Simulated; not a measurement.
# Simulated STM of H-type GdCl2, 2 layers, 3R stacking, part 2 of 2

Aim: Tersoff-Hamann images and vacuum spectra of H-type GdCl2, 2 layers, 3R stacking.

Plane-wave DFT, LDA, built-in PAW (the session's first sound run).

So far. Step 2 (Relaxation): The lattice constant a goes from 3.818 to 3.706 Å.

**3. Band densities for the images (continued)**

Band density in the ca plane at fractional y = 0.667, with atoms of Cl and Gd within 0.2 Å of it.

Ten steps, logarithmic in the rise over the least value, from '0' (0.000 Å⁻³) to '9' (0.059 Å⁻³), each cell a mean:
```
00000000000000000123446899864432112233467888
00000000000000000123456899865432111222367888
00000000000000000123446899864432212233467888
00000000000000001234445788754443222344457998
00000000000000002356654566545665322345667998
00000000000000012467654344345676432356799998
00000000000000012567554122145577532356899889
00000000000000012467654344345676422356788998
00000000000000001355544677644555322345667998
00000000000000001234445788754443212344457998
```
Columns run along c (16.0 Å, from fractional 0.05 to 0.65 of the cell), rows up along a (3.7 Å). Atoms in or near the plane, at fractional coordinates: Cl at (0.32, 0.33), Cl at (0.45, 0.33), Gd at (0.62, 0.33).

By hand: a state at energy E under a flat barrier decays with κ = 0.512 √(barrier in eV) Å⁻¹. For the window at +1.2 V the mean barrier is 4.32 − (+0.60) = 3.72 eV, so κ = 0.99 Å⁻¹ for states at the zone centre; the fit gives 1.11 Å⁻¹. It is larger, as for states with momentum along the surface, which decay faster.

Over the biases and setpoints the corrugation runs from 0.062 to 0.19 Å.

**4. A changed input**

A run with a changed input: it repeats the earlier run that gave the images with kpoints.mp_grid.grid from [18, 18, 1] to [5, 5, 1]; its output block differs too.

Input file input.yaml:

```yaml
crystal:
  lattice:
    - [3.7063790964, 0.0, 0.0]
    - [-1.8531895482, 3.2098184535, 0.0]
    - [0.0, 0.0, 26.558211249]
  atoms:
    - { symbol: Cl, position: [0.3333333333, 0.6666666667, 0.3200516752], spin: 0.01 }
    - { symbol: Gd, position: [0.0, 0.0, 0.3832925436], spin: 7.03 }
    - { symbol: Cl, position: [0.3333333333, 0.6666666667, 0.4464815874], spin: 0.01 }
    - { symbol: Cl, position: [0.6666666667, 0.3333333333, 0.5534970381], spin: 0.01 }
    - { symbol: Gd, position: [0.3333333333, 0.6666666667, 0.616702039], spin: 7.03 }
    - { symbol: Cl, position: [0.6666666667, 0.3333333333, 0.6799483248], spin: 0.01 }
magnetization:
  spin_polarized: true
kpoints:
  mp_grid: { grid: [5, 5, 1] }
hamiltonian:
  xc: lda
scf:
  occupations: { method: fermi_dirac, width: 0.05 }
  convergence: { dr2_threshold: 1.0e-09 }
  n_extra_bands: 13
efield:
  axis: 3
  dipole_correction: true
  ramp_position: 0.97
  ramp_width: 0.06
output:
  band_densities: [{ e_range: [-2.0, 0] }, { e_range: [0, 2.0] }]
  write_potential: true
  write_density: true
  volumetric_format: npy
```

Command:

```bash
> dft run input.yaml --threads 4 --pin off --max-ram 6144MiB --backend cpu --events-out ev --progress --plain --runs-dir out
```

Run time: 16 s. Hardware: 4 threads of Arm Neoverse V2, shared host; peak memory 0.75 GiB; 60 s of CPU time.

```
                                                   quantity  this run  earlier run  difference
                             work function, upper face (eV)     4.394        4.321       0.073
                              dipole along the normal (e·Å)  -6.32e-5     -1.25e-4      6.2e-5
                                          total moment (μB)     15.45        15.35       0.097
                               decay constant at -2 V (Å⁻¹)     1.281        1.328      -0.046
               corrugation at -2 V, setpoint from 3.5 Å (Å)    0.2315       0.1643       0.067
corrugation at -2 V, setpoint from 3.5 Å, polarised tip (Å)    0.2356       0.1660       0.070
                               decay constant at +2 V (Å⁻¹)    0.9311       0.8879       0.043
               corrugation at +2 V, setpoint from 3.5 Å (Å)    0.1288       0.1418      -0.013
```

What moves beyond 0.01 in its unit (for the dipole 0.5 % and 5e-5 e·Å, for corrugations under 0.1 Å a tenth of their size): work function, upper face (+0.0728 eV), corrugation at -2 V, setpoint from 3.5 Å, polarised tip (+0.0696 Å), corrugation at -2 V, setpoint from 3.5 Å (+0.0671 Å), total moment (+0.0969 μB) and decay constant at -2 V (-0.0462 Å⁻¹), among others.

The change shows in the results, which are not taken further.

**5. A changed input**

Another changed input: it repeats the earlier run that gave the images with efield.dipole_correction from true to false and efield.amplitude to 0.1; its output block differs too.

input.yaml: that of step 4 with these lines changed.

```diff
@@ -15,3 +15,3 @@
 kpoints:
-  mp_grid: { grid: [5, 5, 1] }
+  mp_grid: { grid: [18, 18, 1] }
 hamiltonian:
@@ -24,5 +24,6 @@
   axis: 3
-  dipole_correction: true
+  dipole_correction: false
   ramp_position: 0.97
   ramp_width: 0.06
+  amplitude: 0.1
 output:
```

Run time: 3 min. Hardware: 4 threads; peak memory 1.4 GiB; 11 min of CPU time.

```
                                                   quantity  this run  earlier run  difference
                              dipole along the normal (e·Å)    0.1170     -1.25e-4        0.12
                                          total moment (μB)     15.35        15.35     -4.3e-4
                               decay constant at -2 V (Å⁻¹)     1.403        1.328       0.075
               corrugation at -2 V, setpoint from 3.5 Å (Å)    0.1668       0.1643      0.0025
corrugation at -2 V, setpoint from 3.5 Å, polarised tip (Å)    0.1683       0.1660      0.0023
                               decay constant at +2 V (Å⁻¹)    0.9909       0.8879        0.10
               corrugation at +2 V, setpoint from 3.5 Å (Å)    0.1523       0.1418       0.010
```

The applied field differs between the two, so the dipoles differ in any case.

With the dipole correction off, the periodic images add a field of their own to the typed one.

Besides the dipole, what moves beyond 0.01 in its unit (for the dipole 0.5 % and 5e-5 e·Å, for corrugations under 0.1 Å a tenth of their size): decay constant at +2 V (+0.103 Å⁻¹), decay constant at -2 V (+0.0753 Å⁻¹) and corrugation at +2 V, setpoint from 3.5 Å (+0.0105 Å).

These numbers are not those of the isolated slab.

**6. What came out**

| Item | Value |
| --- | --- |
| work function | 4.32 eV |
| filled states, sample bias -1.2 V, setpoint the mean density at 3.5 Å | corrugation 0.16 Å, highest over Cl |
| filled states, sample bias -2 V, setpoint the mean density at 3.5 Å | corrugation 0.16 Å, highest over Cl |
| filled states, sample bias -2.8 V, setpoint the mean density at 3.5 Å | corrugation 0.16 Å, highest over Cl |
| empty states, sample bias +1.2 V, setpoint the mean density at 3.5 Å | corrugation 0.19 Å, highest over Cl |
| empty states, sample bias +2 V, setpoint the mean density at 3.5 Å | corrugation 0.14 Å, highest over Cl |
| empty states, sample bias +2.8 V, setpoint the mean density at 3.5 Å | corrugation 0.062 Å, highest over Cl |

In words: The bright spots lie over Cl in the filled states and over Cl in the empty states, with corrugations from 0.062 to 0.19 Å. Between 3 and 5 Å the density falls as exp(−2κz) with κ from 0.79 to 1.33 Å⁻¹, so the current drops by a factor of 4.8 to 14 per ångström. A spin-polarised tip changes the corrugation; over all biases run the largest change is from 0.14 to 0.13 Å. The Tersoff-Hamann model takes an s-wave tip and leaves out forces between tip and sample. The magnetic order is the one reached from the typed start; other orders were not compared. Spin-orbit coupling is left out, which matters for the bands of elements this heavy.

[Logs are printed without paths, hosts, clocks, repeated set-up lines and the standing remarks that a program may print on its own settings, such as how far it seeks lower states.]

[Hosts, paths, dates, database ids (printed as entryN), source tags and the programs' standing remarks are cut or masked in the printed files.]
